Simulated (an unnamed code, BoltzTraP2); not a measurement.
# Band extrema and thermoelectric coefficients of LuInP2 (invented, CuAu-ordered zincblende type)

How do electrons and holes move in LuInP2 (invented, CuAu-ordered zincblende type)? Find the band edges, their curvature and the transport coefficients against doping.

Method: DFT LDA, scalar-relativistic, plane waves, PAW, in the unnamed code.

**1. Starting point**

Symmetry: P-4m2, No. 115, tetragonal system. Conventional cell: a = 4.483 Å, b = 4.483 Å, c = 6.339 Å, α = 90.00°, β = 90.00°, γ = 90.00°. Nearest to In lie 4 P at 2.75 Å. Nearest to Lu lie 4 P at 2.75 Å. Nearest to P lie 2 In at 2.75 Å and 2 Lu at 2.75 Å. Farther neighbours are not listed.

**2. A first look on a coarse mesh**

A cheap first run: it tells metal from semiconductor and sets the mesh and the occupations of what follows.

File input.yaml:

```yaml
crystal:
  lattice:
    - [4.48257, 0.0, 0.0]
    - [0.0, 4.48257, 0.0]
    - [0.0, 0.0, 6.33931]
  atoms:
    - { symbol: In, position: [0.0, 0.0, 0.0] }
    - { symbol: Lu, position: [0.5, 0.5, 0.5] }
    - { symbol: P, position: [0.0, 0.5, 0.25] }
    - { symbol: P, position: [0.5, 0.0, 0.75] }
kpoints:
  mp_grid: { grid: [4, 4, 4] }
hamiltonian:
  xc: lda
scf:
  occupations: { method: gaussian, width: 0.1 }
output:
  forces: true
  stress: true
  eigenvalues: true
```

On the command line:

```bash
> dft run input.yaml --threads 2 --pin off --max-ram 5120MiB --backend cpu --events-out ev --progress --plain --runs-dir out
```

Numbers of over 12 decimals in the logs are rounded to 6 here.

The program printed:

```text
Engine: dft, x86_64-unknown-linux-gnu
Pseudopotentials: kind: paw
Pseudopotential: In, paw, valence charge 13, recommended cutoff 420 eV (normal), In.paw
Pseudopotential: Lu, paw, valence charge 25, recommended cutoff 420 eV (normal), Lu.paw
Pseudopotential: P, paw, valence charge 5, recommended cutoff 420 eV (normal), P.paw
Functional definition: SPW92
  exchange = slater_x
  correlation = pw_c
Crystal: 4 atoms, lattice volume = 127.379 Å³
Basis set: ecut = 420 eV, 2477 PW (Γ)
Bands: 29, of which v1, the nominal top of the filled ones, is band 24 counted from 1 (23 counted from 0)
Symmetry: 8 space group operations
Space group: P-4m2 (ITA 115), of the structure as read, at distance tolerance 5.0e-5 Å
k-points: 18 of 64 (time reversal used)
Non-local potential: In, projectors of the file, l = 0: 2, l = 1: 2, l = 2: 2, l = 3: 2
Non-local potential: Lu, projectors of the file, l = 0: 3, l = 1: 2, l = 2: 2, l = 3: 3
Non-local potential: P, projectors of the file, l = 0: 2, l = 1: 2, l = 2: 2
PAW form: soft (Blöchl's): semilocal exchange-correlation on the pseudo side does not see the compensation charge
PAW frozen core: In, regenerated for the run's functional, and the local potential with it (the file was generated under x = pbe(κ = 0.804, μ = 0.219515), c = pbe(β = 0.066725))
PAW frozen core: Lu, regenerated for the run's functional, and the local potential with it (the file was generated under x = pbe(κ = 0.804, μ = 0.219515), c = pbe(β = 0.066725))
PAW frozen core: P, regenerated for the run's functional, and the local potential with it (the file was generated under x = pbe(κ = 0.804, μ = 0.219515), c = pbe(β = 0.066725))
PAW one-centre angular grid: In, 590 points (default); XC on 64 Gauss nodes
PAW one-centre angular grid: Lu, 590 points (default); XC on 64 Gauss nodes
PAW one-centre angular grid: P, 110 points (default); XC on 64 Gauss nodes
Initial density: superposition of atomic densities (neutral atoms: chi_scale 0, normalization atom), corrected by the library's trained network
Initial wavefunctions: pseudopotential atomic-orbital guess
Functional: x = slater, c = lda
SCF iter   1: F=—  HF=-21403.431824 eV  |F-HF|=—  |Δ(HF+E_count)|=         —  Δρ=6.05e-3  dr2=5.52e-2  ethr=1.77e-3  ⟨swp⟩=7.0  Hψ=2551  notcnv=0
preconditioner: auto → Resta (q_TF=auto, 2.319 Å⁻¹)  ε∞=5.9  [insulator: Δε(μ)=0.425 eV  Ē_g=9.375 eV  σ=0.100 eV  W_gap=1.00  n_scr=28 (ndim 8)  ℏωp=20.8 eV  f_vac=0.089  D(μ)=0.01/eV (n_scr^D=0)  ε∞_Penn≈5.9]
SCF iter   2: F=—  HF=-21403.418364 eV  |F-HF|=—  |Δ(HF+E_count)|=   1.35e-2  Δρ=3.00e-3  dr2=1.33e-2  ethr=1.15e-4  ⟨swp⟩=2.1  Hψ=1111  notcnv=0  defer=1
SCF iter   3: F=—  HF=-21403.416539 eV  |F-HF|=—  |Δ(HF+E_count)|=   1.83e-3  Δρ=1.16e-3  dr2=1.40e-3  ethr=2.77e-5  ⟨swp⟩=2.5  Hψ=1027  notcnv=0  defer=3
SCF iter   4: F=—  HF=-21403.414791 eV  |F-HF|=—  |Δ(HF+E_count)|=   1.75e-3  Δρ=5.14e-4  dr2=3.65e-4  ethr=2.92e-6  ⟨swp⟩=3.0  Hψ=1186  notcnv=0  defer=2
SCF iter   5: F=—  HF=-21403.414761 eV  |F-HF|=—  |Δ(HF+E_count)|=   3.00e-5  Δρ=1.22e-4  dr2=3.48e-5  ethr=7.61e-7  ⟨swp⟩=2.5  Hψ=1156  notcnv=0  defer=2
SCF iter   6: F=—  HF=-21403.414766 eV  |F-HF|=—  |Δ(HF+E_count)|=   4.66e-6  Δρ=4.73e-5  dr2=4.23e-6  ethr=7.25e-8  ⟨swp⟩=2.2  Hψ=908  notcnv=0  defer=2
SCF iter   7: F=—  HF=-21403.414767 eV  |F-HF|=—  |Δ(HF+E_count)|=   1.15e-6  Δρ=1.30e-5  dr2=2.89e-7  ethr=8.81e-9  ⟨swp⟩=2.2  Hψ=850  notcnv=0  defer=2
SCF iter   8: F=-21403.414767 eV  HF=-21403.414767 eV  |F-HF|=1.78e-8  |Δ(HF+E_count)|=   1.38e-7  Δρ=5.01e-6  dr2=3.11e-8  ethr=2.08e-10  ⟨swp⟩=12.6  Hψ=3584  notcnv=0
SCF 1 converged in 8 iterations: F = -21403.414767 eV  dr2 = 3.11e-8
  greatest PAW one-centre occupation: 0.998 electrons in one spin orbital (limit 2), on the Lu atom at site 1 (counted from 0), in its partial waves of l = 0
SCF converged after 8 iterations
Free energy (F): -21403.414767 eV
Harris-Foulkes:  -21403.414767 eV  (|F-HF|=1.78e-8)
Internal energy: -21403.414757 eV  (E = F + TS)
E sigma→0 (E₀):  -21403.414762 eV
Entropy (-TS):   -0.000011 eV (-0.003 meV/atom)
Fermi energy:    5.257616 eV
--- Per-component energies (eV) ---
  E_band       = -279.589211
  E_kinetic    = 792.592125
  E_local      = -10144.877912  (includes V_loc(G=0)·N_el)
  E_nonlocal   = 1029.039993
  E_hartree    = 4246.166976
  E_xc         = -546.388653
  E_vxc        = -473.190130  (∫ρ·V_xc dr)
  E_paw        = -12232.328453  (= ΣΔE_a)
  E_vpaw       = 24.514751  (= ΣTr[D̂ρ^β])
  E_aug_tail   = 0.000062  (compensation charges beyond the density's cutoff)
  E_ewald      = -4550.456768
  E_core_change = 2.837874  (= ΣΔE_core)
  E_smearing   = -0.000011  (= −TS)
  E_closure    = -0.000000  (closes the sum)
  Σ components = -21403.414767   (vs F -21403.414767, Δ=0.00e0)
--- Forces (eV/Å), atoms counted from 1 ---
  atom   1  In    -0.00000000     0.00000000     0.00000000
  atom   2  Lu     0.00000000     0.00000000     0.00000000
  atom   3  P     -0.00000000     0.00000000    -0.11312088
  atom   4  P      0.00000000     0.00000000     0.11312088
  max |Σ_I F_I| component: 1.39e-16 eV/Å
--- Stress (GPa, compression-positive) ---
       -8.253779       0.000000      -0.000000
        0.000000      -8.253779       0.000000
       -0.000000       0.000000      -8.670537
  P = ⅓ Tr σ = -8.3927 GPa (-83.927 kbar)
--- Band table (eV; the first three rows and the last of 18) ---
  k-point 0: bands = [... 20 lower, 4.1310, 4.3808, 4.6544, 4.6544, 5.4840, 7.2466, 7.7169, 8.7305, ... 1 higher]
  k-point 1: bands = [... 20 lower, 3.9892, 3.9892, 4.8569, 4.8569, 6.0974, 7.3566, 8.1469, 8.7362, ... 1 higher]
  k-point 2: bands = [... 20 lower, 3.8937, 3.8937, 5.0175, 5.0175, 6.9069, 7.5674, 8.0994, 8.7419, ... 1 higher]
  k-point 17: bands = [... 20 lower, 3.1974, 3.8740, 3.8740, 4.0763, 7.4914, 7.4914, 8.4708, 8.6866, ... 1 higher]
```

Run time: 2.8 s. Hardware: 2 threads of Intel Xeon Platinum 8375C at 2.90GHz (Ice Lake), shared host; peak memory 0.42 GiB; 5.3 s of CPU time.

In the SCF lines HF is the Harris–Foulkes energy and dr2 the Hartree energy of the density residual, in eV; the loop may stop once dr2 is under the threshold and the program's other checks hold. Hψ counts applications of the Hamiltonian.

A gap read on the k-mesh alone can miss the band edges.

Numbers from this step:

* free energy: -21403.4148 eV
* pressure: -8.393 GPa
* energy per atom: -5350.8537 eV
* volume per atom: 31.84 Å³
* VBM k: 0, 0, -0.5
* CBM k: 0, 0, 0
* gap on the ground-state mesh: 0.4665 eV
* direct gap on the ground-state mesh: 0.8296 eV

Force by atom:

```tsv
atom	x (eV/Å)	y (eV/Å)	z (eV/Å)	size
In1	0.000	0.000	0.000	0.000
Lu2	0.000	0.000	0.000	0.000
P3	0.000	0.000	-0.113	0.113
P4	0.000	0.000	0.113	0.113
```

The cell starts stretched (-8.4 GPa), and the mesh shows a gap of 0.47 eV.

**3. Rough relaxation**

The start is far from rest, so a rough relaxation on the coarse mesh comes first.

Changes to input.yaml since step 2:

```diff
@@ -20 +20,6 @@
   eigenvalues: true
+relax:
+  adjacent_minimum: "off"
+  f_tol: 0.05
+  max_steps: 80
+  cell: { stress_tol: 0.5 }
```

The program printed:

```text
[...]
Crystal: 4 atoms, lattice volume = 127.379 Å³
Basis set: ecut = 420 eV, 2477 PW (Γ)
Bands: 29, of which v1, the nominal top of the filled ones, is band 24 counted from 1 (23 counted from 0)
Symmetry: 8 space group operations
[...]
k-points: 18 of 64 (time reversal used)
[...]
SCF iter   1: F=—  HF=-21403.431824 eV  |F-HF|=—  |Δ(HF+E_count)|=         —  Δρ=6.05e-3  dr2=5.52e-2  ethr=1.77e-3  ⟨swp⟩=7.0  Hψ=2551  notcnv=0
[...]
SCF iter   8: F=-21403.414767 eV  HF=-21403.414767 eV  |F-HF|=1.78e-8  |Δ(HF+E_count)|=   1.38e-7  Δρ=5.01e-6  dr2=3.11e-8  ethr=2.08e-10  ⟨swp⟩=12.6  Hψ=3584  notcnv=0
SCF 1 converged in 8 iterations: F = -21403.414767 eV  dr2 = 3.11e-8
[...]
relax step   1: F+E_penalty+E_count = -21403.41476742 eV  Δ(F+E_penalty+E_count) = +0.000e0 eV  max|allowed force component| = 1.131e-1 eV/Å  Δτ_max = 0.0000 Å  P = -8.393 GPa  Ω = 127.379 Å³  (8 SCF iters, dr2 threshold 1.00e-7 eV, accepted)
Crystal: 4 atoms, lattice volume = 110.193 Å³
Basis set: ecut = 420 eV, 2165 PW (Γ)
[...]
iter 1 solved again at ethr=5.91e-4 eV; its pass at ethr=3.10e-3 eV (dr2=2.84e-1 eV) is discarded
[...]
SCF iter   8: F=-21404.064805 eV  HF=-21404.064805 eV  |F-HF|=3.17e-8  |Δ(HF+E_count)|=   3.15e-7  Δρ=7.41e-6  dr2=7.32e-8  ethr=8.33e-10  ⟨swp⟩=12.7  Hψ=3568  notcnv=0
SCF 2 converged in 8 iterations: F = -21404.064805 eV  dr2 = 7.32e-8
relax step   2: F+E_penalty+E_count = -21404.06480499 eV  Δ(F+E_penalty+E_count) = -6.500e-1 eV  max|allowed force component| = 2.473e-1 eV/Å  Δτ_max = 0.0184 Å  P = -2.717 GPa  Ω = 110.193 Å³  energy of the carried Pulay correction = +3.021e-3 eV  (8 SCF iters, dr2 threshold 4.00e-7 eV, accepted)
Crystal: 4 atoms, lattice volume = 102.964 Å³
Basis set: ecut = 420 eV, 1955 PW (Γ)
[...]
SCF iter   7: F=-21404.100692 eV  HF=-21404.100692 eV  |F-HF|=2.16e-7  |Δ(HF+E_count)|=   1.69e-7  Δρ=1.22e-5  dr2=1.88e-7  ethr=8.33e-10  ⟨swp⟩=9.9  Hψ=3208  notcnv=0
SCF 3 converged in 7 iterations: F = -21404.100692 eV  dr2 = 1.88e-7
relax step   3: F+E_penalty+E_count = -21404.10069155 eV  Δ(F+E_penalty+E_count) = -3.589e-2 eV  max|allowed force component| = 3.052e-1 eV/Å  Δτ_max = 0.0617 Å  P = +1.413 GPa  Ω = 102.964 Å³  energy of the carried Pulay correction = +4.427e-3 eV  (7 SCF iters, dr2 threshold 4.00e-7 eV, accepted)
[...]
relax step   4: F+E_penalty+E_count = -21404.11794286 eV  Δ(F+E_penalty+E_count) = -1.725e-2 eV  max|allowed force component| = 5.706e-2 eV/Å  Δτ_max = 0.0351 Å  P = -0.043 GPa  Ω = 105.256 Å³  energy of the carried Pulay correction = +3.972e-3 eV  (6 SCF iters, dr2 threshold 4.00e-7 eV, accepted)
[...]
relax step   5: F+E_penalty+E_count = -21404.11828582 eV  Δ(F+E_penalty+E_count) = -3.430e-4 eV  max|allowed force component| = 8.880e-3 eV/Å  Δτ_max = 0.0067 Å  P = -0.022 GPa  Ω = 105.183 Å³  energy of the carried Pulay correction = +3.986e-3 eV  (4 SCF iters, dr2 threshold 2.03e-7 eV, accepted)
[...]
SCF iter   5: F=-21404.115687 eV  HF=-21404.115687 eV  |F-HF|=6.77e-10  |Δ(HF+E_count)|=   2.21e-8  Δρ=2.92e-6  dr2=3.93e-9  ethr=8.33e-12  ⟨swp⟩=6.6  Hψ=3536  notcnv=0
SCF 6 converged in 5 iterations: F = -21404.115687 eV  dr2 = 3.93e-9
relax step   6: F+E_penalty+E_count = -21404.11568706 eV  Δ(F+E_penalty+E_count) = +2.599e-3 eV  max|allowed force component| = 8.974e-3 eV/Å  Δτ_max = 0.0000 Å  P = -0.037 GPa  Ω = 105.183 Å³  stress off target by 4.78e-2 GPa  SCF on the basis re-selected at this cell (its energy is not comparable with the rows above)  (5 SCF iters)
basis re-selected at this cell: Δ(F+E_penalty+E_count) = +2.599e-3 eV, ΔP = -0.014 GPa vs the last step (what re-selecting the basis moved, of the pressure what is left beyond the Pulay correction that the steps carried, after the strain that the cell walked since its last selection, with what the two solves' SCF thresholds leave and, on support functions, any second-order correction that the steps lacked; it is no measure of the basis error at this ecutwfc). The dense FFT grid was sized anew with the basis: this SCF ran on 30×30×40 points, the steps before it on 30×30×45, so part of this shift can come from that change (see relax.cell in the input reference). [rest of the remark cut]
SCF converged after 5 iterations
Free energy (F): -21404.115687 eV
[...]
Internal energy: -21404.115687 eV  (E = F + TS)
E sigma→0 (E₀):  -21404.115687 eV
Fermi energy:    7.584433 eV
[...]
--- Forces (eV/Å), atoms counted from 1 ---
  atom   1  In     0.00000000     0.00000000     0.00000000
  atom   2  Lu    -0.00000000     0.00000000     0.00000000
  atom   3  P      0.00000000    -0.00000000     0.00897375
  atom   4  P      0.00000000     0.00000000    -0.00897375
  max |Σ_I F_I| component: 6.25e-17 eV/Å
--- Stress (GPa, compression-positive) ---
       -0.031228       0.000000      -0.000000
        0.000000      -0.031228      -0.000000
       -0.000000      -0.000000      -0.047834
  P = ⅓ Tr σ = -0.0368 GPa (-0.368 kbar)
--- Band table (eV; the first three rows and the last of 18) ---
  k-point 0: bands = [... 20 lower, 5.9119, 6.2881, 6.6246, 6.6246, 8.0649, 9.0975, 10.1916, 11.1640, ... 1 higher]
  k-point 1: bands = [... 20 lower, 5.6966, 5.8741, 6.9450, 6.9450, 8.6240, 9.3470, 10.6660, 11.1709, ... 1 higher]
  k-point 2: bands = [... 20 lower, 5.5561, 5.5561, 7.2023, 7.2023, 9.7313, 9.8587, 10.3582, 10.8667, ... 1 higher]
  k-point 17: bands = [... 20 lower, 5.1869, 5.6232, 5.6232, 5.9079, 9.5375, 9.5375, 10.7092, 11.2710, ... 1 higher]
--- Relaxed structure (5 steps of the walk, 5 accepted, 1 SCFs on fresh bases) ---
  F+E_penalty+E_count = -21404.11568706 eV   max|allowed force component| = 8.974e-3 eV/Å   (the final SCF, on the basis selected at the relaxed cell)
  cell:  # Å, volume = 105.1833 Å³
    - [4.202333, 0.0, 0]
    - [0.0, 4.202333, 0.0]
    - [0, 0.0, 5.956154]
  atoms:
    - { symbol: In, position: [0, 0.0, 0] }
    - { symbol: Lu, position: [0.5, 0.5, 0.500000] }
    - { symbol: P, position: [0, 0.5, 0.241848] }
    - { symbol: P, position: [0.5, 0.0, 0.758152] }
```

It took 18 s on 2 threads; peak memory 0.45 GiB; 36 s of CPU time.

The steps of the relaxation:

```tsv
step	energy less that of the first step (eV)	largest force component (eV/Å)	pressure (GPa)	volume (Å³)
1	0.0000	0.1131	-8.39	127.38
2	-0.6500	0.2473	-2.72	110.19
3	-0.6859	0.3052	1.41	102.96
4	-0.7032	0.0571	-0.04	105.26
5	-0.7035	0.0089	-0.02	105.18
6*	-0.7009	0.0090	-0.04	105.18
```

Relaxation steps marked * repeat the geometry before them on a plane-wave basis chosen anew for their cell, so energy and pressure can jump there.

The run keeps the 8 symmetry operations that it works with, so distortions that break them were not tested.

```tsv
conventional cell, symmetrised	before	after	change
a (Å)	4.483	4.202	-6.3 %
b (Å)	4.483	4.202	-6.3 %
c (Å)	6.339	5.956	-6.0 %
volume (Å³/atom)	31.84	26.30	-17.4 %
```

The atoms that moved most (Å, as changes of fractional coordinates times the final cell):

```tsv
atom	dx	dy	dz	length
P3	0.000	0.000	-0.049	0.049
P4	0.000	0.000	0.049	0.049
```

The relaxed structure:

```xyz
4
Lattice="4.2023 0.0000 0.0000 0.0000 4.2023 0.0000 0.0000 0.0000 5.9562" Properties=species:S:1:pos:R:3 pbc="T T T"
In    0.0000    0.0000    0.0000
Lu    2.1012    2.1012    2.9781
P     0.0000    2.1012    1.4405
P     2.1012    0.0000    4.5157
```

This step gave:

| Property | Result |
| --- | --- |
| free energy | -21404.1157 eV |
| pressure | -0.03676 GPa |
| energy per atom | -5351.0289 eV |
| volume per atom | 26.30 Å³ |
| CBM k | -0.5, -0.5, 0 |
| gap on the ground-state mesh | 0.7554 eV |
| direct gap on the ground-state mesh | 1.158 eV |

The relaxation ends with a largest force component of 0.0090 eV/Å and a pressure of -0.04 GPa.

**4. Relaxation**

Gaps and masses hang on the geometry, which is therefore relaxed at this level first.

File input.yaml:

```yaml
crystal:
  lattice:
    - [4.2023334642, 0.0, 0.0]
    - [0.0, 4.2023334642, 0.0]
    - [0.0, 0.0, 5.9561535011]
  atoms:
    - { symbol: In, position: [0.0, 0.0, 0.0] }
    - { symbol: Lu, position: [0.5, 0.5, 0.5] }
    - { symbol: P, position: [0.0, 0.5, 0.2418476373] }
    - { symbol: P, position: [0.5, 0.0, 0.7581523627] }
kpoints:
  mp_grid: { grid: [6, 6, 6] }
hamiltonian:
  xc: lda
scf:
  occupations: { method: gaussian, width: 0.02 }
output:
  forces: true
  stress: true
  eigenvalues: true
relax:
  adjacent_minimum: "off"
  f_tol: 0.005
  max_steps: 80
  cell: { stress_tol: 0.05 }
```

The program printed:

```text
[...]
Crystal: 4 atoms, lattice volume = 105.183 Å³
Basis set: ecut = 420 eV, 1999 PW (Γ)
Bands: 29, of which v1, the nominal top of the filled ones, is band 24 counted from 1 (23 counted from 0)
Symmetry: 8 space group operations
[...]
k-points: 40 of 216 (time reversal used)
[...]
--- Relaxed structure (3 steps of the walk, 3 accepted, 1 SCFs on fresh bases) ---
[...]
cell:  # Å, volume = 105.0562 Å³
    - [4.189648, 0.0, 0]
    - [0.0, 4.189648, 0.0]
    - [0, 0.0, 5.985034]
  atoms:
    - { symbol: In, position: [0, 0.0, 0.0] }
    - { symbol: Lu, position: [0.5, 0.5, 0.5] }
    - { symbol: P, position: [0, 0.5, 0.241513] }
    - { symbol: P, position: [0.5, 0.0, 0.758487] }
[key lines of the parts left out:]
SCF converged after 6 iterations
Free energy (F): -21404.152155 eV
Fermi energy:    7.587086 eV
P = ⅓ Tr σ = -0.0111 GPa (-0.111 kbar)
```

Wall time 25 s (2 threads); peak memory 0.48 GiB.

The steps of the relaxation:

```tsv
step	energy less that of the first step (eV)	largest force component (eV/Å)	pressure (GPa)	volume (Å³)
1	0.0000	0.0126	-0.07	105.18
2	-0.0004	0.0017	0.01	105.03
3	-0.0005	0.0001	-0.01	105.06
4*	-0.0004	0.0001	-0.01	105.06
```

Relaxation steps marked * repeat the geometry before them on a plane-wave basis chosen anew for their cell, so energy and pressure can jump there.

The run keeps the 8 symmetry operations that it works with, so distortions that break them were not tested.

```tsv
conventional cell, symmetrised	before	after	change
a (Å)	4.202	4.190	-0.3 %
b (Å)	4.202	4.190	-0.3 %
c (Å)	5.956	5.985	+0.5 %
volume (Å³/atom)	26.30	26.26	-0.1 %
```

The relaxed structure:

```cif
data_structure
_symmetry_space_group_name_H-M 'P 1'
_symmetry_Int_Tables_number 1
_cell_length_a 4.1896
_cell_length_b 4.1896
_cell_length_c 5.9850
_cell_angle_alpha 90.000
_cell_angle_beta 90.000
_cell_angle_gamma 90.000
_cell_volume 105.06
loop_
_atom_site_label
_atom_site_type_symbol
_atom_site_fract_x
_atom_site_fract_y
_atom_site_fract_z
_atom_site_occupancy
In1 In 0.00000 0.00000 0.00000 1
Lu2 Lu 0.50000 0.50000 0.50000 1
P3 P 0.00000 0.50000 0.24151 1
P4 P 0.50000 0.00000 0.75849 1
```

Numbers from this step:

| Quantity | Value |
| --- | --- |
| free energy | -21404.1522 eV |
| pressure | -0.01114 GPa |
| energy per atom | -5351.0380 eV |
| volume per atom | 26.26 Å³ |
| gap on the ground-state mesh | 0.7163 eV |
| direct gap on the ground-state mesh | 1.140 eV |

The cell shrank by 0.1 % in volume.

(Part 1 of 3 ends here.)

[Launcher and loader lines and one remark on files are left out of these logs.]

[Logs are printed without paths, hosts, clocks, repeated set-up lines and the standing remarks that a program may print on its own settings, such as how far it seeks lower states.]

[Hosts, paths, dates, database ids (printed as entryN), source tags and the programs' standing remarks are cut or masked in the printed files.]
